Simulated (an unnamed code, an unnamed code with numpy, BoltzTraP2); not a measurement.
# Sr2TeS (invented, started as CuAu-ordered zincblende): Seebeck coefficient, 300 K against p-type doping, fitted and tested on a withheld row

System: Sr2TeS (invented, started as CuAu-ordered zincblende), 1 S, 1 Te and 2 Sr in the cell, space group P-4m2. Cell as run: a = 5.568, b = 5.568, c = 4.410 Å, angles 90.0, 90.0, 90.0°, 4 atoms. From the study “Band extrema and thermoelectric coefficients of Sr2TeS (invented, started as CuAu-ordered zincblende)”.

Method: DFT PBEsol, scalar-relativistic, plane waves, PAW (unnamed code). Settings shared by all rows: cutoff 420 eV. Semilocal functionals usually give gaps that are too small, and light masses that are too light along with them. Spin–orbit coupling is left out, which can shift and split bands of the heavier elements. The structure was built on a prototype and is not known to exist; its stability against other structures was not tested.

Boltzmann transport in rigid bands with a constant relaxation time, without phonon drag. Mean of the diagonal.

Computed values, one withheld:

```
p-type doping (cm⁻³)  Seebeck coefficient, 300 K (μV/K)
            1.000e17                              770.6
            1.000e18                              572.2
            3.000e18                                  ?
            1.000e19                              374.2
            3.000e19                              280.5
            1.000e20                              181.3
            3.000e20                              103.6
            1.000e21                               49.5
```

Q: Choose a law, fit it, and give the withheld Seebeck coefficient, 300 K (p-type doping = 3.000e18 cm⁻³).

**Law.** For a non-degenerate semiconductor the Seebeck coefficient moves by (k/e) ln 10 = 198 μV/K for each decade of carriers, a straight line in log10 n. Only rows with |S| over 200 μV/K (a picked bound, near the onset of degeneracy) and past any maximum of |S| are used. In symbols, S = c0 + c1 log10 n, with Seebeck coefficient, 300 K in μV/K.

**Fit.** Least squares on 4 rows: the means are 18.3693 for log10 n and 499.375 for the value; the sums about the means are Sxx = 3.63615 and Sxy = -719.678. So c1 = Sxy/Sxx = -197.923 and c0 = 499.375 − c1 × 18.3693 = 4135.08.

```
p-type doping (cm⁻³)  log10 n  computed     fit  computed − fit
            1.000e17       17     770.6  770.39            0.21
            1.000e18       18     572.2  572.47           -0.27
            1.000e19       19     374.2  374.54           -0.34
            3.000e19   19.477     280.5  280.13            0.37
```

The slope is -198 μV/K a decade, 100 % of the non-degenerate 198.

**Prediction.** At p-type doping = 3.000e18 cm⁻³, log10 n = 18.477, so the law predicts 478.06 μV/K. The computed value is 477.6 μV/K, 0.46 below the prediction (0.1 % of it). The row lies between fitted rows, so this is an interpolation. The miss is 1.5 times the rms residual of the fit, 0.30.

Wall times in the study that this comes from, which may hold more runs than are used here (unnamed code, PBEsol, Sr2TeS, 4 atoms, cutoff 420 eV), all on 2 threads of Arm Neoverse V2, shared host:

| run | k-mesh | dense mesh | runs | wall time |
| --- | --- | --- | --- | --- |
| SCF | 4×4×4 | – | 1 | 3.8 s |
| cell relaxation | 4×4×4 | – | 1 | 22 s |
| cell relaxation | 6×6×4 | – | 1 | 2.4 min |
| cell relaxation | 6×6×6 | – | 2 | 15 to 36 s each |
| SCF | 6×6×6 | – | 1 | 5.9 s |
| SCF, dense-mesh levels and bands, from a saved state | 6×6×6 | 10×10×14 | 1 | 43 s |
| SCF and states at listed k-points, from a saved state | 6×6×6 | – | 1 | 44 s |

[Launcher and loader lines and one remark on files are left out of these logs.]

[Logs are printed without paths, hosts, clocks, repeated set-up lines and the standing remarks that a program may print on its own settings, such as how far it seeks lower states.]

[Hosts, paths, dates, database ids (printed as entryN), source tags and the programs' standing remarks are cut or masked in the printed files.]
